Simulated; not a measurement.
## The stack of 1T-ZrS2 under 1T-SnS2, shifted by a third of the diagonal between two gates

Aim: screening and gap of the neutral stack of 1T-ZrS2 under 1T-SnS2, shifted by a third of the diagonal between oppositely charged gates.

Program: an electronic-structure code. Level of theory: plane-wave DFT, PBE-D3(BJ), built-in PAW. Results are calculated unless marked as measured.

Most raw output is cut from this account.

### Step 1. Starting point

The cell holds 6 atoms: 4 S, 1 Zr and 1 Sn. Cell: a = 3.690 Å, b = 3.690 Å, c = 25.966 Å, α = 90.0°, β = 90.0°, γ = 120.0°. Regions: layer 1: 1T-ZrS2, 3 atoms (2 S and 1 Zr); layer 2: 1T-SnS2, 3 atoms (2 S and 1 Sn). Vacuum lies along c.

### Step 2. Relaxing the slab

The starting cell is a guess, so the in-plane lattice and the atoms are relaxed first, with the slab cut off from its images along the normal. The program lengthens the vector along the normal by itself, so c and the volume that it reports differ from the typed ones.

input.yaml reads:

```yaml
crystal:
  lattice:
    - [3.69, 0.0, 0.0]
    - [-1.845, 3.19563374, 0.0]
    - [0.0, 0.0, 25.9659709728]
  atoms:
    - { symbol: S, position: [0.6666666667, 0.3333333333, 0.3466074891] }
    - { symbol: Zr, position: [0.0, 0.0, 0.407279284] }
    - { symbol: S, position: [0.3333333333, 0.6666666667, 0.4679510789] }
    - { symbol: S, position: [0.0, 0.0, 0.5834869085] }
    - { symbol: Sn, position: [0.3333333333, 0.6666666667, 0.6184397097] }
    - { symbol: S, position: [0.6666666667, 0.3333333333, 0.6533925109] }
  periodic: [true, true, false]
kpoints:
  mp_grid: { grid: [12, 12, 1] }
hamiltonian:
  xc: pbe
  dispersion: d3bj
scf:
  occupations: { method: fermi_dirac, width: 0.05 }
  convergence: { dr2_threshold: 1.0e-09 }
relax:
  f_tol: 0.004
  max_steps: 90
  cell: {}
output:
  write_potential: true
  write_density: true
  volumetric_format: npy
```

Run with:

```
dft run input.yaml --threads 4 --pin off --max-ram 6144MiB --backend cpu --events-out ev --progress --plain --runs-dir out
```

It took 3.2 min on 4 threads of Arm Neoverse N1, shared host; peak memory 0.86 GiB.

Relaxation path:

```tsv
step	energy less that of the first step (eV)	largest force component (eV/Å)	volume (Å³)
1	0.0000	6.2511	468.51
2	-2.2832	3.8998	475.86
3	-3.4245	1.8804	473.65
4	-3.7727	0.2517	464.57
5	-3.8074	0.1218	463.00
6	-3.8101	0.0552	459.39
7	-3.8104	0.0097	459.98
8	-3.8105	0.0008	459.79
9*	-3.8100	0.0008	459.79
```

Relaxation steps marked * repeat the geometry before them on a plane-wave basis chosen anew for their cell, so energy and pressure can jump there.

The run keeps the 6 symmetry operations that it works with, so distortions that break them were not tested.

```tsv
cell as run	before	after	change
a (Å)	3.690	3.655	-0.9 %
b (Å)	3.690	3.655	-0.9 %
```

The atoms that moved most (Å, along periodic axes as changes of fractional coordinates times the final cell, across vacuum about the mean position):

```tsv
atom	dx	dy	dz	length
S6	0.000	0.000	0.787	0.787
S4	0.000	0.000	-0.369	0.369
S3	0.000	0.000	-0.331	0.331
Sn5	0.000	0.000	0.208	0.208
Zr2	0.000	0.000	-0.208	0.208
S1	0.000	0.000	-0.087	0.087
```

The relaxed structure:

```xyz
6
Lattice="3.6555 0.0000 0.0000 -1.8277 3.1657 0.0000 0.0000 0.0000 39.7319" Properties=species:S:1:pos:R:3
S     1.8277    1.0552    8.9133
Zr    0.0000    0.0000   10.3672
S     0.0000    2.1105   11.8197
S     0.0000    0.0000   14.7819
Sn    0.0000    2.1105   16.2667
S     1.8277    1.0552   17.7526
```

The lattice constant a goes from 3.690 to 3.655 Å.

### Step 3. Gated layer, displacement field 0

The slab is cut off from its images along the normal. Two sheets of opposite charge stand for the gates, so the stack stays neutral in a displacement field; barriers ahead of the sheets keep electrons from leaking to them. The uncharged case sets the zero.

The cell differs from the one that the last finished run ended in (c 39.732 → 46.839 Å).

input.yaml reads:

```yaml
crystal:
  lattice:
    - [3.6554651222, 0.0, 0.0]
    - [-1.8277325611, 3.1657256585, 0.0]
    - [0.0, 0.0, 46.8393828239]
  atoms:
    - { symbol: S, position: [0.6666666667, 0.3333333333, 0.4056415532] }
    - { symbol: Zr, position: [0.0, 0.0, 0.4366828884] }
    - { symbol: S, position: [0.3333333333, 0.6666666667, 0.4676930864] }
    - { symbol: S, position: [0.0, 0.0, 0.5309336498] }
    - { symbol: Sn, position: [0.3333333333, 0.6666666667, 0.5626334598] }
    - { symbol: S, position: [0.6666666667, 0.3333333333, 0.5943584468] }
  periodic: [true, true, false]
  symmetry: { detect: true }
kpoints:
  mp_grid: { grid: [24, 24, 1] }
  band_path:
    path: [[0, 0, 0], [0.5, 0, 0], [0.33333333, 0.33333333, 0], [0, 0, 0]]
    npoints: 16
hamiltonian:
  xc: pbe
  dispersion: d3bj
scf:
  occupations: { method: fermi_dirac, width: 0.02585 }
  convergence: { dr2_threshold: 1.0e-10 }
output:
  forces: true
  eigenvalues: true
  dos: { projected: true, e_range: [-3, 3], de: 0.01 }
  write_potential: true
  write_density: true
  volumetric_format: npy
  elf: true
external_charges:
  - { charge: 0, barrier: 10, axis: 3, height: 31.339, sigma: 0.25 }
  - { charge: 0, barrier: 10, axis: 3, height: 15.5, sigma: 0.25 }
```

The job ended after 1.9 min (4 threads; peak memory 1.4 GiB; 7 min of CPU time).

This step gave:

- gap on the k-mesh: 1.058 eV
- gap along the path: 1.058 eV
- smallest direct gap along the path: 1.590 eV
- gap, the smaller of path and mesh: 1.058 eV
- potential beyond the upper barrier and gate, less the barrier, from the Fermi level: 5.958 eV

Running mean over a fixed 2.8 Å (it still follows the layers) of the planar mean; beyond a gate it holds the 10 eV model barrier. Electron's electrostatic potential energy less the Fermi level against z:

```tsv
z (Å)	electron's electrostatic potential energy less the Fermi level (eV)
4	15.9
5	15.9
6	15.9
7	15.9
8	15.9
9	15.9
10	15.9
11	15.9
12	15.9
13	15.9
14	15.7
15	12.7
16	9.07
17	5.43
18	1.63
19	-3.66
20	-8.17
21	-8.04
22	-3.08
23	1.03
24	0.619
25	-2.30
26	-4.23
27	-3.92
28	-1.47
29	2.35
30	6.01
31	9.72
32	13.3
33	15.9
34	16.0
35	16.0
36	16.0
37	16.0
38	16.0
39	16.0
40	16.0
41	16.0
42	16.0
43	16.0
```

The density of states has structure finer than the step of the table below, so its rows give means over 0.2 eV, whole bins alone (the curve runs from -3 to 2.53 eV). Peaks (eV: height): -2.92: 15.3, -2.82: 11.9, -2.64: 13.2, -1.72: 10.1, -1.38: 13.8, -1.24: 15.7, -1.05: 10.3.

Table of density of states by energy, zero at the Fermi level of the run, which the smearing sets inside the gap; means over each step:

energy (eV), density of states (states/eV a cell) and a bar:
```
     -2.8        7.0 #########################
     -2.6        7.6 ###########################
     -2.4        4.4 ################
     -2.2        2.5 #########
     -2.0        3.0 ###########
     -1.8        5.5 ####################
     -1.6        8.3 ##############################
     -1.4        6.4 #######################
     -1.2        7.9 #############################
     -1.0        6.4 #######################
     -0.8        4.2 ###############
     -0.6        0.3 #
     -0.4        0.0 
     -0.2        0.0 
      0.0        0.0 
      0.2        0.0 
      0.4        0.0 
      0.6        0.7 ###
      0.8        1.3 #####
      1.0        2.2 ########
      1.2        3.3 ############
      1.4        3.4 ############
      1.6        3.3 ############
      1.8        3.2 ############
      2.0        3.5 #############
      2.2        3.3 ############
      2.4        2.3 ########
```

Projected DOS per atom over height of the atomic layer and energy from the Fermi level. Layers: S Zr S S Sn S from below.

Ten even steps from '_' (0.00 states/eV) to '@' (3.02 states/eV), each cell a mean:
```
__++________
__--__......
__--__::::::
__==__......
__**____..__
__++____..__
__--________
__..________
____________
____________
____________
____________
..__..______
::__::--__--
::__::@@__@@
--__--**__**
**..**++__**
--__--::__::
::__....__..
==..::..__..
++--**::..--
**++**--..--
```
Columns: height of the atomic layer (Å) from 19 to 27.8 (not evenly spaced); rows upwards: energy from the Fermi level (eV) from -2.98 to 2.52.

Electronic bands along the path, in eV, zero at the Fermi level of the run, which the smearing sets inside the gap:

```tsv
point	band 22	band 23	band 24	band 25	band 26	band 27	band 28	band 29
Γ	-0.88	-0.88	-0.52	-0.52	1.18	1.18	1.71	2.21
halfway	-1.43	-1.38	-0.88	-0.86	0.99	1.82	2.35	2.75
M	-1.73	-1.46	-1.24	-1.05	0.54	0.87	2.92	3.24
halfway	-2.31	-1.76	-1.51	-1.23	1.25	1.63	2.84	2.92
K	-2.33	-2.19	-1.46	-1.36	1.86	1.92	2.66	2.71
halfway	-2.04	-1.61	-1.18	-0.90	1.58	1.88	2.12	3.06
Γ	-0.88	-0.88	-0.52	-0.52	1.18	1.18	1.71	2.21
```

Electrostatic potential energy in the ca plane at fractional y = 0.000, with atoms of Zr and S within 0.2 Å of it. With pseudopotentials it is smooth inside the atoms' cores, unlike the true potential.

Ten even steps from '0' (-45 eV) to '9' (10 eV), each cell a mean:
```
88776400002577787730103677777788888888999999
88777530014677787753125777777778888888999999
88777654456777788776666666777778888888999999
87777766667777788877776656667777888888999999
87776777777667778877776555666777888888999999
87776777777777778877776555666777888888999999
87777765566777788777776666677777888888999999
88777642235677788765446777777778888888999999
88776510003677787741004677777788888888999999
88776400001577787620202677777788888888999999
```
Columns run along c (16.0 Å, from fractional 0.38 to 0.72 of the cell; values clipped at the 3rd and 97th percentile), rows up along a (3.7 Å). Atoms in or near the plane, at fractional coordinates: Zr at (0.44, 0.00), S at (0.53, 0.00).

ELF in the ca plane at fractional y = 0.000, with atoms of Zr and S within 0.2 Å of it. It is the smooth field of the valence electrons, not physical close to the nuclei.

Ten even steps from '0' (0.00) to '9' (0.91), each cell a mean:
```
00000287586100004997258730000000000000000000
01222158873122102899888621111110000000000000
13566422322565300478886422345543100000000000
35788741125787520124443222477775310000000000
46888863247888730000112223588887420000000000
46788852136888620012222223578876420000000000
24677521113677410256765322466664210000000000
01344235652343101699998521223321000000000000
00111178785111003998678631000000000000000000
00000385277100005995038730000000000000000000
```
Columns run along c (16.0 Å, from fractional 0.38 to 0.72 of the cell), rows up along a (3.7 Å). Atoms in or near the plane, at fractional coordinates: Zr at (0.44, 0.00), S at (0.53, 0.00).

Valence density in the ca plane at fractional y = 0.000, with atoms of Zr and S within 0.2 Å of it. It is the smooth field of the valence electrons, not physical close to the nuclei.

Ten steps, logarithmic in the rise over the least value, from '0' (0.0 e/Å³) to '9' (3.9 e/Å³), each cell a mean:
```
00000000000000000011248999842111246767653211
00000000000000000012346898643211235677643222
00000000000000000123444565444321123555543333
00000000000000000134444333444431112333444444
00000000000000001234554333455432111123345555
00000000000000000234544333445432111223344555
00000000000000000123444444444321113444444444
00000000000000000112345777543221134666543333
00000000000000000012247999742211246777653221
00000000000000000011248999842111246646653211
```
Columns run along c (16.0 Å, from fractional 0.25 to 0.59 of the cell), rows up along a (3.7 Å). Atoms in or near the plane, at fractional coordinates: Zr at (0.44, 0.00), S at (0.53, 0.00).

The gap, the smaller of path and mesh, is 1.058 eV.

### Step 4. Gated layer, displacement field 0.543 V/nm

input.yaml: that of step 3 with these lines changed.

```diff
@@ -28,3 +28,2 @@
   eigenvalues: true
-  dos: { projected: true, e_range: [-3, 3], de: 0.01 }
   write_potential: true
@@ -32,5 +31,6 @@
   volumetric_format: npy
-  elf: true
 external_charges:
   - { charge: 0, barrier: 10, axis: 3, height: 31.339, sigma: 0.25 }
+  - { charge: -0.003472, axis: 3, height: 32.839, sigma: 0.5 }
   - { charge: 0, barrier: 10, axis: 3, height: 15.5, sigma: 0.25 }
+  - { charge: 0.003472, axis: 3, height: 14.0, sigma: 0.5 }
```

The job ended after 2 min (4 threads; peak memory 1.3 GiB).

Numbers from this step:

```
gap on the k-mesh                                                                   : 1.068 eV
gap along the path                                                                  : 1.068 eV
smallest direct gap along the path                                                  : 1.544 eV
gap, the smaller of path and mesh                                                   : 1.068 eV
potential beyond the upper barrier and gate, less the barrier, from the Fermi level : 6.233 eV
```

The electronic bands at the labelled points (eV, zero at the Fermi level of the run, which the smearing sets inside the gap):

```tsv
point	band 22	band 23	band 24	band 25	band 26	band 27	band 28	band 29
Γ	-0.83	-0.83	-0.52	-0.52	1.17	1.17	1.75	2.21
halfway	-1.39	-1.38	-0.88	-0.81	0.99	1.87	2.35	2.75
M	-1.73	-1.47	-1.19	-1.00	0.55	0.91	2.92	3.23
halfway	-2.32	-1.77	-1.46	-1.18	1.25	1.67	2.84	2.92
K	-2.34	-2.18	-1.41	-1.32	1.91	1.92	2.66	2.70
halfway	-2.00	-1.55	-1.15	-0.88	1.58	1.87	2.18	3.05
Γ	-0.83	-0.83	-0.52	-0.52	1.17	1.17	1.75	2.21
```

The gap, the smaller of path and mesh, is 1.068 eV.

### Step 5. Gated layer, displacement field 1.09 V/nm

input.yaml: that of step 4 with these lines changed.

```diff
@@ -33,4 +33,4 @@
   - { charge: 0, barrier: 10, axis: 3, height: 31.339, sigma: 0.25 }
-  - { charge: -0.003472, axis: 3, height: 32.839, sigma: 0.5 }
+  - { charge: -0.006943, axis: 3, height: 32.839, sigma: 0.5 }
   - { charge: 0, barrier: 10, axis: 3, height: 15.5, sigma: 0.25 }
-  - { charge: 0.003472, axis: 3, height: 14.0, sigma: 0.5 }
+  - { charge: 0.006943, axis: 3, height: 14.0, sigma: 0.5 }
```

Elapsed: 2.1 min, on 4 threads; peak memory 1.3 GiB.

Electronic bands along the path, in eV, zero at the Fermi level of the run, which the smearing sets inside the gap:

```tsv
point	band 22	band 23	band 24	band 25	band 26	band 27	band 28	band 29
Γ	-0.78	-0.78	-0.53	-0.53	1.17	1.17	1.79	2.22
halfway	-1.38	-1.35	-0.87	-0.76	0.98	1.92	2.34	2.74
M	-1.74	-1.47	-1.14	-0.95	0.55	0.96	2.91	3.23
halfway	-2.32	-1.77	-1.41	-1.13	1.26	1.72	2.83	2.91
K	-2.36	-2.18	-1.35	-1.27	1.91	1.96	2.65	2.70
halfway	-1.95	-1.50	-1.13	-0.86	1.57	1.87	2.23	3.04
Γ	-0.78	-0.78	-0.53	-0.53	1.17	1.17	1.79	2.22
```

The gap, the smaller of path and mesh, is 1.076 eV.

### Step 6. Gated layer, displacement field 2.17 V/nm

input.yaml: that of step 5 with these lines changed.

```diff
@@ -28,2 +28,3 @@
   eigenvalues: true
+  dos: { projected: true, e_range: [-3, 3], de: 0.01 }
   write_potential: true
@@ -31,6 +32,7 @@
   volumetric_format: npy
+  elf: true
 external_charges:
   - { charge: 0, barrier: 10, axis: 3, height: 31.339, sigma: 0.25 }
-  - { charge: -0.006943, axis: 3, height: 32.839, sigma: 0.5 }
+  - { charge: -0.013887, axis: 3, height: 32.839, sigma: 0.5 }
   - { charge: 0, barrier: 10, axis: 3, height: 15.5, sigma: 0.25 }
-  - { charge: 0.006943, axis: 3, height: 14.0, sigma: 0.5 }
+  - { charge: 0.013887, axis: 3, height: 14.0, sigma: 0.5 }
```

Elapsed: 2.2 min, on 4 threads; peak memory 1.3 GiB.

The density of states has structure finer than the step of the table below, so its rows give means over 0.1 eV, whole bins alone (the curve runs from -3 to 2.53 eV). Peaks (eV: height): -2.95: 12.0, -2.91: 25.8, -2.77: 12.6, -2.61: 15.8, -1.27: 9.57, -1.05: 16.4, -0.85: 11.7.

Density of states against energy, zero at the Fermi level of the run, which the smearing sets inside the gap; means over each step:

```tsv
energy (eV)	density of states (states/eV a cell)
-2.9	12.0
-2.8	6.64
-2.7	5.03
-2.6	10.2
-2.5	6.87
-2.4	4.67
-2.3	2.84
-2.2	2.63
-2.1	2.84
-2.0	3.05
-1.9	3.30
-1.8	4.82
-1.7	5.83
-1.6	6.27
-1.5	6.96
-1.4	6.83
-1.3	6.45
-1.2	4.41
-1.1	5.96
-1.0	7.07
-0.9	7.73
-0.8	7.30
-0.7	4.34
-0.6	2.53
-0.5	0.00955
-0.4	0
-0.3	0
-0.2	0
-0.1	0
0.0	0
0.1	0
0.2	0
0.3	0
0.4	0
0.5	0.0307
0.6	0.957
0.7	1.13
0.8	1.28
0.9	1.39
1.0	1.56
1.1	2.37
1.2	3.59
1.3	3.31
1.4	3.17
1.5	3.36
1.6	2.58
1.7	2.63
1.8	2.50
1.9	2.59
2.0	3.99
2.1	4.52
2.2	3.01
2.3	4.17
2.4	3.71
```

The gap, the smaller of path and mesh, is 1.084 eV.

(Part 1 of 2 ends here.)

[Logs are printed without paths, hosts, clocks, repeated set-up lines and the standing remarks that a program may print on its own settings, such as how far it seeks lower states.]

[Hosts, paths, dates, database ids (printed as entryN), source tags and the programs' standing remarks are cut or masked in the printed files.]

[Maps of the electrostatic potential energy from the program leave out the sawtooth potential of an applied field or a dipole correction, so their vacuum need not be flat; planar profiles and work functions include it.]
